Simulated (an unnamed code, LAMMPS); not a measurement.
# Gaps and forces of amorphous 37HfO2-63TiO2 (mol %) (90 atoms) up the ladder of functionals, part 2 of 3

Aim: see how levels and forces of amorphous 37HfO2-63TiO2 (mol %) (90 atoms) change from semilocal to hybrid functionals, and at what cost.

unnamed code; Kohn-Sham DFT, PBE, PAW (set soft_2), plane waves.

The cell: 11 Hf, 19 Ti and 60 O. The quench rate of 200 K/ps is many orders above laboratory rates. The network of bonds at the start is that of the classical potential that made the cell. Sampling is at Γ alone, for a cell whose shortest periodic width is 11 Å. No spin–orbit coupling is included.

So far. Step 3 (Plane-wave single point): The r.m.s. force component of 0.63 eV/Å and the pressure of -3.8 GPa set the scale for the differences below.

## Step 4: Functional HSE06

HSE06 mixes in a quarter of exact exchange at short range, which counters self-interaction, at a higher cost.

This step: Kohn-Sham DFT, HSE06, PAW (set soft_2), plane waves (unnamed code).

Contents of input.yaml:

```yaml
crystal:
  lattice:
    - [10.55605, 0.0, 0.0]
    - [0.0, 10.55605, 0.0]
    - [0.0, 0.0, 10.55605]
  atoms:
    [... the 90 atom lines of step 3 ...]
kpoints:
  mp_grid: { grid: [1, 1, 1] }
hamiltonian:
  xc: hse06
scf:
  occupations: { method: fermi_dirac, width: 0.025 }
output:
  forces: true
  stress: true
  populations: true
  dos:
    method: { smearing: { sigma: 0.08 } }
    de: 0.1
    projected: { site_lists: { Hf: [Hf], O: [O], Ti: [Ti] } }
  eigenvalues: true
```

The run is started by

```console
dft run input.yaml --threads 4 --pin off --max-ram 8192MiB --backend cpu --events-out ev --progress --plain --runs-dir out
```

Log:

```text
Warning: output.stress: scf.convergence.dr2_threshold = 1e-7 eV (the SCF's general default) is looser than the 1.6e-9 eV advised for a printed stress (1e-10 eV for each atom of the cell: 90, of which 16 are counted). What an SCF threshold leaves in a stress goes as its square root, and in the free energy as the threshold itself, and one threshold admits the most on a small cell: [...]
Warning: output.stress: scf.exx.energy_threshold = 1e-6 eV is looser than the 1.6e-7 eV advised for a stress under a hybrid functional (1e-8 eV for each atom of the cell: 90, of which 16 are counted). Every SCF of the exchange loop can meet its threshold on dr2 while the loop round them stops early: [...]
exact exchange: scf.exx.singularity resolves to wigner_seitz, which cuts the screened interaction at the faces of the exchange supercell's Wigner-Seitz cell, so that each pair interacts once, at the shortest of its separations (the periodic images that this leaves out come, [...]
[...]
Crystal: 90 atoms, lattice volume = 1176.263 Å³
Basis set: ecut = 420 eV, 22983 PW (Γ), exchange–correlation on 144×144×144 points (8 copies of the dense FFT grid, shifted against one another)
Bands: 527, of which v1, the nominal top of the filled ones, is band 437 counted from 1 (436 counted from 0)
Symmetry: 1 space group operations
[...]
k-points: 1
[...]
SCF iter   1: F=—  HF=-254598.492984 eV  |F-HF|=—  |Δ(HF+E_count)|=         —  Δρ=4.72e-3  dr2=3.03e-1  ethr=1.77e-3  ⟨swp⟩=6.0  Hψ=2128  notcnv=0
[...]
SCF iter   5: F=—  HF=-254598.483764 eV  |F-HF|=—  |Δ(HF+E_count)|=   2.81e-3  Δρ=4.72e-4  dr2=2.13e-3  ethr=2.44e-7  ⟨swp⟩=5.0  Hψ=2289  notcnv=0  defer=11
SCF iter   6: F=-254598.483867 eV  HF=-254598.483864 eV  |F-HF|=3.03e-6  |Δ(HF+E_count)|=   1.01e-4  Δρ=1.88e-4  dr2=2.59e-4  ethr=2.43e-7  ⟨swp⟩=6.0  Hψ=1214  notcnv=0  defer=8
SCF 1 stopped early in 6 iterations: F = -254598.483867 eV  dr2 = 2.59e-4
[...]
Exchange kernel: α = 0.2500, screened, ω = 0.2079 Å⁻¹, Wigner–Seitz truncation, v(0) = 930.8601 eV·Å³, q-mesh 1×1×1, nearest image of the exchange supercell L = 10.56 Å, pair-density grid 54×54×54, without the augmentation charges, whose exchange is taken in its separable form (sized by the pseudopotential files, [...]
Frozen-core exchange: fock
SCF iter   1: F=—  HF=-254585.343075 eV  |F-HF|=—  |Δ(HF+E_count)|=         —  Δρ=2.73e-2  dr2=1.31e1  ethr=2.96e-7  ⟨swp⟩=9.0  Hψ=3006  notcnv=0
[...]
SCF iter   8: F=—  HF=-254582.256444 eV  |F-HF|=—  |Δ(HF+E_count)|=   9.83e-4  Δρ=2.75e-4  dr2=1.24e-3  ethr=6.25e-8  ⟨swp⟩=4.0  Hψ=1500  notcnv=0
SCF iter   9: F=-254582.256143 eV  HF=-254582.256212 eV  |F-HF|=6.90e-5  |Δ(HF+E_count)|=   2.32e-4  Δρ=7.58e-5  dr2=1.05e-4  ethr=6.25e-8  ⟨swp⟩=4.0  Hψ=1192  notcnv=0
SCF 2 stopped early in 9 iterations: F = -254582.256143 eV  dr2 = 1.05e-4
  Residual-converged pass: ⟨swp⟩=4.0  Hψ=1641  notcnv=0  max |occ|·‖R‖ = 5.4e-6 eV (tolerance 6.7e-6 eV)  dr2=1.08e-4  dr2_onsite=9.44e-6  max |Δocc| = 0.0e0
[...]
hybrid outer 1: dexx = +7.419e-1 eV, tail = 7.30e-3 eV
[...]
Frozen-core exchange: fock
SCF iter   1: F=—  HF=-254582.232399 eV  |F-HF|=—  |Δ(HF+E_count)|=         —  Δρ=1.18e-4  dr2=1.30e-4  ethr=4.18e-6  ⟨swp⟩=9.0  Hψ=1183  notcnv=0
[...]
SCF iter  10: F=—  HF=-254582.232489 eV  |F-HF|=—  |Δ(HF+E_count)|=   7.61e-8  Δρ=1.16e-6  dr2=1.38e-8  ethr=6.75e-12 (applied; sched 1.00e-12)  ⟨swp⟩=5.0  Hψ=1157  notcnv=0
SCF iter  11: F=-254582.232489 eV  HF=-254582.232489 eV  |F-HF|=1.46e-9  |Δ(HF+E_count)|=   3.26e-9  Δρ=4.38e-7  dr2=2.60e-9  ethr=1.23e-11 (applied; sched 1.00e-12)  ⟨swp⟩=2.0  Hψ=969  notcnv=0
SCF 3 converged in 11 iterations: F = -254582.232489 eV  dr2 = 2.60e-9
[...]
hybrid outer 2: dexx = +7.027e-5 eV, tail = 1.16e-6 eV, Δε = 7.45e-3 eV (about 1.76e-4 eV left of the loop's levels), ΔF = 1.53e-2 eV/Å (tail 2.05e-3)
[...]
Frozen-core exchange: fock
SCF iter   1: F=—  HF=-254582.232481 eV  |F-HF|=—  |Δ(HF+E_count)|=         —  Δρ=3.12e-6  dr2=1.32e-7  ethr=6.66e-10  ⟨swp⟩=20.0  Hψ=1766  notcnv=2
[...]
SCF iter   4: F=-254582.232481 eV  HF=-254582.232481 eV  |F-HF|=5.53e-10  |Δ(HF+E_count)|=   3.14e-9  Δρ=3.48e-7  dr2=9.96e-10  ethr=6.83e-12 (applied; sched 1.30e-12)  ⟨swp⟩=3.0  Hψ=990  notcnv=0  defer=9
SCF 4 converged in 4 iterations: F = -254582.232481 eV  dr2 = 9.96e-10
[...]
hybrid SCF converged: 3 outer / 24 inner (+6 warm-up), last move |dexx| = 5.44e-8 eV, tail = 4.87e-9 eV
Stability not checked: this state was not tested for a lower state beside it, because the functional holds exact exchange (a hybrid, or Hartree-Fock), whose exchange loop this test does not read (fock_operator; see scf.lower_state_search)
Free energy (F): -254582.232481 eV
Frozen-core exchange: fock
[...]
Internal energy: -254582.232481 eV  (E = F + TS)
E sigma→0 (E₀):  -254582.232481 eV
Fermi energy:    9.249712 eV
[...]
Σ components = -254582.232481   (vs F -254582.232481, Δ=5.82e-11)
--- Forces (eV/Å), atoms counted from 1 ---
  atom   1  Hf     0.27855976    -1.19716002    -1.11151910
  atom   2  Hf     0.22635786     0.15629860    -0.67828407
  atom   3  Hf    -0.72297156    -1.23700681    -0.82860678
  atom   4  Hf    -2.78557539     1.20914827     0.67592274
[...]
atom  90  O      0.15758847     0.19296079    -0.85304547
  max |Σ_I F_I| component: 2.08e-4 eV/Å
--- Stress (GPa, compression-positive) ---
      -10.719000      -1.248361      -0.562761
       -1.248361      -9.446400      -0.368259
       -0.562761      -0.368259      -8.268079
  P = ⅓ Tr σ = -9.4778 GPa (-94.778 kbar)
--- Band table (eV) ---
[...]
--- Löwdin populations: 90 sites ---
  site symbol       q [e]
     0     Hf     24.3990
     1     Hf     24.3376
     2     Hf     24.2994
[...]
89      O      6.7491
  spilling = 0.003590 (of n_electrons = 874.000000)
```

Wall time 7.8 min (4 threads of AMD EPYC 7R13 (Zen 3), shared host); peak memory 4.7 GiB; 30 min of CPU time.

The program notes that the exchange threshold is loose for the stress and the SCF threshold is loose for the stress.

Forces differ from the reference by 158 meV/Å r.m.s., 25 % of their size; the pressure by -5.6 GPa and the gap by +1.5 eV. It took 7.8 min and 30 cycles; the reference's time can't be set against it, since the two runs asked for unlike analyses.

Numbers from this run:

| Quantity | Value |
| --- | --- |
| free energy | -254582.2325 eV |
| free energy per atom | -2828.6915 eV/atom |
| SCF cycles | 30 |
| pressure | -9.478 GPa |
| r.m.s. force component | 0.6391 eV/Å |
| longest force | 3.111 eV/Å |
| Fermi energy | 9.25 eV |
| gap (highest filled to lowest empty level) | 3.931 eV |
| spilling of the projection | 0.00359 |

Length of the force by element and coordination:

```
element  coordination  atoms  mean length of the force (eV/Å)  spread   least   most
     Hf           all     11                             1.63   0.628   0.678   3.11
     Hf             5      1                             1.66       0    1.66   1.66
     Hf             6      7                             1.75   0.700   0.678   3.11
     Hf             7      3                             1.33   0.426   0.732   1.66
      O           all     60                            0.738   0.388  0.0836   1.73
      O             2     21                            0.797   0.463   0.172   1.73
      O             3     38                            0.703   0.339  0.0836   1.45
      O             4      1                            0.833       0   0.833  0.833
     Ti           all     19                             1.29   0.412   0.421   2.11
     Ti             4      5                             1.47    0.18    1.14   1.65
     Ti             5     12                             1.28   0.473   0.421   2.11
     Ti             6      2                            0.966  0.0761   0.890   1.04
```

Löwdin charges by element and coordination (they lack the spilled electrons, 0.035 e an atom on average):

```
element  coordination  atoms  mean charge (e)  spread   least    most
     Hf           all     11             1.63  0.0363    1.60    1.70
     Hf             5      1             1.70       0    1.70    1.70
     Hf             6      7             1.62  0.0317    1.60    1.69
     Hf             7      3             1.62  0.0271    1.60    1.66
      O           all     60           -0.730  0.0391  -0.817  -0.636
      O             2     21           -0.697   0.036  -0.767  -0.636
      O             3     38           -0.748  0.0278  -0.817  -0.698
      O             4      1           -0.737       0  -0.737  -0.737
     Ti           all     19             1.52  0.0306    1.47    1.59
     Ti             4      5             1.49  0.0212    1.47    1.51
     Ti             5     12             1.54   0.027    1.49    1.59
     Ti             6      2             1.53  0.0071    1.52    1.54
```

Density of states as counts of states in windows of 1 eV (from the Fermi level), total and the larger projections:

```
from (eV)  to (eV)  total   O p  Ti d  Hf d
      -10       -8    0.0   0.0   0.0   0.0
       -8       -7   20.4  14.6   2.5   1.6
       -7       -6   78.1  56.4  12.6   5.5
       -6       -5   76.6  59.4   9.6   4.4
       -5       -4   70.0  58.9   5.7   2.9
       -4       -3   71.9  64.6   3.8   1.8
       -3       -2   41.7  38.7   1.3   0.9
       -2       -1    1.3   1.2   0.1   0.0
       -1        1    0.0   0.0   0.0   0.0
        1        2    4.7   0.3   3.9   0.3
        2        3   56.4   5.1  44.9   4.0
        3        4   59.4   8.1  38.1   8.8
```

The curve was stored every 0.10 eV, coarse against its broadening of 0.08 eV, so these counts are rough.

Between -26 and -10 eV lie 274 more states.

The stored curve holds about 634 of the 874 electrons; the rest, give or take the few that broadening carries across the Fermi level, lie in deeper levels below its range.

The levels nearest the highest filled one (over half full), pooled over k-points and spins:

```
level less the highest filled one (eV)  occupation
                                -0.401           2
                                -0.310           2
                                -0.219           2
                                -0.163           2
                               -0.0559           2
                                     0           2
                                  3.93           0
                                  3.96           0
                                  4.01           0
                                  4.05           0
                                  4.14           0
                                  4.17           0
```

## Step 5: Functional r2SCAN (500 eV)

The meta-GGA r2SCAN uses the kinetic energy density as well as the density and its gradient. Besides, the cutoff goes from 420 to 500 eV.

This step: Kohn-Sham DFT, r2SCAN, PAW (set soft_2), plane waves (unnamed code).

Changes to input.yaml since step 4:

```diff
@@ -10,3 +10,3 @@
 hamiltonian:
-  xc: hse06
+  xc: r2scan
 scf:
```

Log:

```text
[...]
Crystal: 90 atoms, lattice volume = 1176.263 Å³
Basis set: ecut = 500 eV, 29855 PW (Γ), exchange–correlation on 320×320×320 points (64 copies of the dense FFT grid, shifted against one another)
Bands: 527, of which v1, the nominal top of the filled ones, is band 437 counted from 1 (436 counted from 0)
Symmetry: 1 space group operations
[...]
k-points: 1
[...]
SCF iter   1: F=—  HF=-254900.478901 eV  |F-HF|=—  |Δ(HF+E_count)|=         —  Δρ=2.17e-2  dr2=7.01e0  dr2_τ=5.71e0  ethr=1.77e-3  ⟨swp⟩=5.0  Hψ=1714  notcnv=0  defer=44
[...]
SCF iter  11: F=—  HF=-254900.657662 eV  |F-HF|=—  |Δ(HF+E_count)|=   3.56e-7  Δρ=7.75e-6  dr2=7.65e-7  dr2_τ=7.79e-8  ethr=1.35e-10  ⟨swp⟩=2.0  Hψ=876  notcnv=0  defer=83
SCF iter  12: F=-254900.657662 eV  HF=-254900.657662 eV  |F-HF|=4.80e-9  |Δ(HF+E_count)|=   1.13e-7  Δρ=1.94e-6  dr2=5.62e-8  dr2_τ=5.13e-9  ethr=1.14e-11  ⟨swp⟩=10.0  Hψ=2487  notcnv=0
SCF 1 converged in 12 iterations: F = -254900.657662 eV  dr2 = 5.62e-8
[...]
SCF converged after 12 iterations
Free energy (F): -254900.657662 eV
[...]
Internal energy: -254900.657662 eV  (E = F + TS)
E sigma→0 (E₀):  -254900.657662 eV
Fermi energy:    9.296916 eV
[...]
Σ components = -254900.657662   (vs F -254900.657662, Δ=0.00e0)
--- Forces (eV/Å), atoms counted from 1 ---
  atom   1  Hf     0.21784998    -1.12788354    -1.07923297
  atom   2  Hf     0.19521516     0.12026667    -0.59034709
  atom   3  Hf    -0.73487826    -1.20733091    -0.77512649
  atom   4  Hf    -2.70623703     1.16922199     0.63627750
[...]
atom  90  O      0.22741211     0.07956532    -0.91442810
  max |Σ_I F_I| component: 2.21e-4 eV/Å
--- Stress (GPa, compression-positive) ---
       -9.448559      -1.182907      -0.554508
       -1.182906      -8.242913      -0.412725
       -0.554507      -0.412724      -7.042012
  P = ⅓ Tr σ = -8.2445 GPa (-82.445 kbar)
--- Band table (eV) ---
[...]
--- Löwdin populations: 90 sites ---
  site symbol       q [e]
     0     Hf     24.4561
     1     Hf     24.3986
     2     Hf     24.3687
[...]
89      O      6.7125
  spilling = 0.003224 (of n_electrons = 874.000000)
```

Run time: 43 s. Hardware: 4 threads; peak memory 3.7 GiB; 2.8 min of CPU time.

Forces differ from the reference by 53 meV/Å r.m.s., 8.5 % of their size; the pressure by -4.4 GPa and the gap by +0.32 eV. It took 43 s and 12 cycles; the reference's time can't be set against it, since the two runs asked for unlike analyses.

## Step 6: Functional LDA

LDA has no gradient correction and tends to overbind.

This step: Kohn-Sham DFT, LDA, PAW (set soft_2), plane waves (unnamed code).

Changes to input.yaml since step 5:

```diff
@@ -10,3 +10,3 @@
 hamiltonian:
-  xc: r2scan
+  xc: lda
 scf:
```

Log:

```text
[...]
Crystal: 90 atoms, lattice volume = 1176.263 Å³
Basis set: ecut = 420 eV, 22983 PW (Γ)
Bands: 527, of which v1, the nominal top of the filled ones, is band 437 counted from 1 (436 counted from 0)
Symmetry: 1 space group operations
[...]
k-points: 1
[...]
SCF iter   1: F=—  HF=-250240.420842 eV  |F-HF|=—  |Δ(HF+E_count)|=         —  Δρ=1.99e-2  dr2=4.67e0  ethr=1.77e-3  ⟨swp⟩=4.0  Hψ=1798  notcnv=0  defer=44
[...]
SCF iter  12: F=—  HF=-250239.418800 eV  |F-HF|=—  |Δ(HF+E_count)|=   5.87e-8  Δρ=3.38e-6  dr2=1.73e-7  ethr=1.17e-10  ⟨swp⟩=2.0  Hψ=854  notcnv=0  defer=80
SCF iter  13: F=-250239.418800 eV  HF=-250239.418800 eV  |F-HF|=6.47e-8  |Δ(HF+E_count)|=   5.01e-9  Δρ=2.56e-6  dr2=8.50e-8  ethr=1.14e-11  ⟨swp⟩=10.0  Hψ=2019  notcnv=0
SCF 1 converged in 13 iterations: F = -250239.418800 eV  dr2 = 8.50e-8
[...]
SCF converged after 13 iterations
Free energy (F): -250239.418800 eV
[...]
Internal energy: -250239.418800 eV  (E = F + TS)
E sigma→0 (E₀):  -250239.418800 eV
Fermi energy:    9.037454 eV
[...]
Σ components = -250239.418800   (vs F -250239.418800, Δ=0.00e0)
--- Forces (eV/Å), atoms counted from 1 ---
  atom   1  Hf     0.22555977    -1.03411273    -1.05016526
  atom   2  Hf     0.18981760     0.24284372    -0.58219452
  atom   3  Hf    -0.70240497    -1.21252345    -0.74362322
  atom   4  Hf    -2.52061032     1.13644378     0.72191462
[...]
atom  90  O      0.08405163     0.12625344    -0.90736470
  max |Σ_I F_I| component: 1.06e-4 eV/Å
--- Stress (GPa, compression-positive) ---
      -14.970118      -1.117894      -0.487661
       -1.117894     -13.853922      -0.385035
       -0.487661      -0.385035     -12.819026
  P = ⅓ Tr σ = -13.8810 GPa (-138.810 kbar)
--- Band table (eV) ---
[...]
--- Löwdin populations: 90 sites ---
  site symbol       q [e]
     0     Hf     24.6191
     1     Hf     24.5597
     2     Hf     24.5270
[...]
89      O      6.6417
  spilling = 0.003225 (of n_electrons = 874.000000)
```

Wall time 22 s (4 threads); peak memory 1.8 GiB.

Forces differ from the reference by 132 meV/Å r.m.s., 21 % of their size; the pressure by -10 GPa and the gap by -0.057 eV.

## Step 7: Functional PBE0

PBE0 mixes in a quarter of exact exchange at all ranges.

This step: Kohn-Sham DFT, PBE0, PAW (set soft_2), plane waves (unnamed code).

Changes to input.yaml since step 6:

```diff
@@ -10,3 +10,3 @@
 hamiltonian:
-  xc: lda
+  xc: pbe0
 scf:
```

Log:

```text
[...]
Crystal: 90 atoms, lattice volume = 1176.263 Å³
Basis set: ecut = 420 eV, 22983 PW (Γ), exchange–correlation on 144×144×144 points (8 copies of the dense FFT grid, shifted against one another)
Bands: 527, of which v1, the nominal top of the filled ones, is band 437 counted from 1 (436 counted from 0)
Symmetry: 1 space group operations
[...]
k-points: 1
[...]
SCF iter   1: F=—  HF=-254598.465219 eV  |F-HF|=—  |Δ(HF+E_count)|=         —  Δρ=4.72e-3  dr2=3.03e-1  ethr=1.77e-3  ⟨swp⟩=6.0  Hψ=2126  notcnv=0
[...]
SCF iter   5: F=—  HF=-254598.456406 eV  |F-HF|=—  |Δ(HF+E_count)|=   2.84e-3  Δρ=4.72e-4  dr2=2.13e-3  ethr=2.44e-7  ⟨swp⟩=5.0  Hψ=2293  notcnv=0  defer=12
SCF iter   6: F=-254598.456509 eV  HF=-254598.456505 eV  |F-HF|=4.28e-6  |Δ(HF+E_count)|=   9.92e-5  Δρ=1.88e-4  dr2=2.58e-4  ethr=2.44e-7  ⟨swp⟩=6.0  Hψ=1212  notcnv=0  defer=8
SCF 1 stopped early in 6 iterations: F = -254598.456509 eV  dr2 = 2.58e-4
[...]
Frozen-core exchange: fock
SCF iter   1: F=—  HF=-254569.342211 eV  |F-HF|=—  |Δ(HF+E_count)|=         —  Δρ=2.61e-2  dr2=1.19e1  ethr=2.95e-7  ⟨swp⟩=9.0  Hψ=3000  notcnv=0
[...]
SCF iter   8: F=—  HF=-254566.616514 eV  |F-HF|=—  |Δ(HF+E_count)|=   1.57e-3  Δρ=2.84e-4  dr2=1.35e-3  ethr=3.87e-8  ⟨swp⟩=6.0  Hψ=1584  notcnv=0
SCF iter   9: F=-254566.616162 eV  HF=-254566.616234 eV  |F-HF|=7.19e-5  |Δ(HF+E_count)|=   2.80e-4  Δρ=7.58e-5  dr2=1.07e-4  ethr=3.87e-8  ⟨swp⟩=4.0  Hψ=1382  notcnv=0
SCF 2 stopped early in 9 iterations: F = -254566.616162 eV  dr2 = 1.07e-4
[...]
hybrid outer 1: dexx = +9.713e-1 eV, tail = 8.04e-3 eV
Frozen-core exchange: fock
SCF iter   1: F=—  HF=-254566.593083 eV  |F-HF|=—  |Δ(HF+E_count)|=         —  Δρ=1.16e-4  dr2=1.15e-4  ethr=4.60e-6  ⟨swp⟩=9.0  Hψ=1182  notcnv=0
[...]
SCF iter   8: F=—  HF=-254566.593192 eV  |F-HF|=—  |Δ(HF+E_count)|=   9.54e-8  Δρ=1.12e-6  dr2=1.59e-8  ethr=2.09e-11  ⟨swp⟩=4.0  Hψ=1258  notcnv=0
SCF iter   9: F=-254566.593192 eV  HF=-254566.593192 eV  |F-HF|=7.86e-10  |Δ(HF+E_count)|=   3.06e-9  Δρ=6.00e-7  dr2=4.64e-9  ethr=1.24e-11 (applied; sched 1.49e-12)  ⟨swp⟩=2.0  Hψ=964  notcnv=0
SCF 3 converged in 9 iterations: F = -254566.593192 eV  dr2 = 4.64e-9
[...]
Frozen-core exchange: fock
SCF iter   1: F=—  HF=-254566.593185 eV  |F-HF|=—  |Δ(HF+E_count)|=         —  Δρ=3.37e-6  dr2=1.37e-7  ethr=6.93e-10  ⟨swp⟩=19.0  Hψ=1747  notcnv=0
[...]
SCF iter   3: F=-254566.593185 eV  HF=-254566.593185 eV  |F-HF|=3.06e-9  |Δ(HF+E_count)|=   6.34e-9  Δρ=6.56e-7  dr2=1.08e-8  ethr=6.77e-12 (applied; sched 3.31e-12)  ⟨swp⟩=3.0  Hψ=965  notcnv=0
SCF 4 converged in 3 iterations: F = -254566.593185 eV  dr2 = 1.08e-8
[...]
Free energy (F): -254566.593185 eV
Frozen-core exchange: fock
[...]
Internal energy: -254566.593185 eV  (E = F + TS)
E sigma→0 (E₀):  -254566.593185 eV
Fermi energy:    9.236947 eV
[...]
Σ components = -254566.593185   (vs F -254566.593185, Δ=0.00e0)
--- Forces (eV/Å), atoms counted from 1 ---
  atom   1  Hf     0.27578330    -1.19776214    -1.10880440
  atom   2  Hf     0.22446793     0.14892611    -0.67125035
  atom   3  Hf    -0.72382547    -1.23596725    -0.82835813
  atom   4  Hf    -2.79403222     1.21484537     0.67224030
[...]
atom  90  O      0.15622477     0.19428076    -0.84842037
  max |Σ_I F_I| component: 2.23e-4 eV/Å
--- Stress (GPa, compression-positive) ---
      -10.804758      -1.253464      -0.561974
       -1.253464      -9.522114      -0.360217
       -0.561974      -0.360217      -8.344978
  P = ⅓ Tr σ = -9.5573 GPa (-95.573 kbar)
--- Band table (eV) ---
[...]
--- Löwdin populations: 90 sites ---
  site symbol       q [e]
     0     Hf     24.3954
     1     Hf     24.3341
     2     Hf     24.2959
[...]
89      O      6.7504
  spilling = 0.003602 (of n_electrons = 874.000000)
```

Elapsed: 7.8 min, on 4 threads; peak memory 4.9 GiB; 30 min of CPU time.

Forces differ from the reference by 160 meV/Å r.m.s., 25 % of their size; the pressure by -5.7 GPa and the gap by +2.3 eV. It took 7.8 min and 27 cycles; the reference's time can't be set against it, since the two runs asked for unlike analyses.

[end of part 2 of 3]

[Logs are printed without paths, hosts, clocks, repeated set-up lines and the standing remarks that a program may print on its own settings, such as how far it seeks lower states.]

[Hosts, paths, dates, database ids (printed as entryN), source tags and the programs' standing remarks are cut or masked in the printed files.]
